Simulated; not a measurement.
Computed results, one entry a study.

```
Simulated STM of Ag(100)-(3x1) missing row
1.0
     8.67620    0.00000    0.00000
     0.00000    2.89207    0.00000
     0.00000    0.00000   23.13500
Ag
11
Direct
  0.16667 0.50000 0.36741
  0.50000 0.50000 0.36741
  0.83333 0.50000 0.36741
  0.00000 0.00000 0.45580
  0.33333 0.00000 0.45580
  0.66667 0.00000 0.45580
  0.16667 0.50000 0.54020
  0.50587 0.50000 0.54320
  0.82747 0.50000 0.54320
  0.00325 0.00000 0.62322
  0.33009 0.00000 0.62322
# method: plane-wave DFT, PBEsol, built-in PAW; Tersoff-Hamann images (and 3 further levels or steps)
# program: unnamed code
# settings of one run: cutoff 420 eV, 8×20×1 k-mesh, Fermi-Dirac occupations, smearing width 0.05 eV, surface Ag(100)-(3x1) missing row, biases (-0.3, -1, -2, 0.3, 1, 2) V, heights (2.5, 4) Å
# cost: 6 runs, 8.6 min in all on 4 threads of Intel Xeon Platinum 8559C (Emerald Rapids), shared host (the runs of this entry)
# notes: The program’s warnings: xc potential rough in thin density. The in-plane cell was held at the value typed in, not relaxed. Spin-orbit coupling is left out, which matters for the bands of elements this heavy.
# work function: 4.22 eV
# filled states, sample bias -0.3 V, setpoint the mean density at 4 Å: corrugation 1.0 Å, highest 1.4 Å off the nearest upper atom (Ag)
# filled states, sample bias -1 V, setpoint the mean density at 4 Å: corrugation 0.84 Å, highest 1.3 Å off the nearest upper atom (Ag)
# filled states, sample bias -2 V, setpoint the mean density at 4 Å: corrugation 0.86 Å, highest 1.4 Å off the nearest upper atom (Ag)
# empty states, sample bias +0.3 V, setpoint the mean density at 4 Å: corrugation 0.88 Å, highest over Ag
# empty states, sample bias +1 V, setpoint the mean density at 4 Å: corrugation 0.88 Å, highest 1.4 Å off the nearest upper atom (Ag)
# empty states, sample bias +2 V, setpoint the mean density at 4 Å: corrugation 0.87 Å, highest 0.8 Å off the nearest upper atom (Ag)
```

[Logs are printed without paths, hosts, clocks, repeated set-up lines and the standing remarks that a program may print on its own settings, such as how far it seeks lower states.]

[Hosts, paths, dates, database ids (printed as entryN), source tags and the programs' standing remarks are cut or masked in the printed files.]
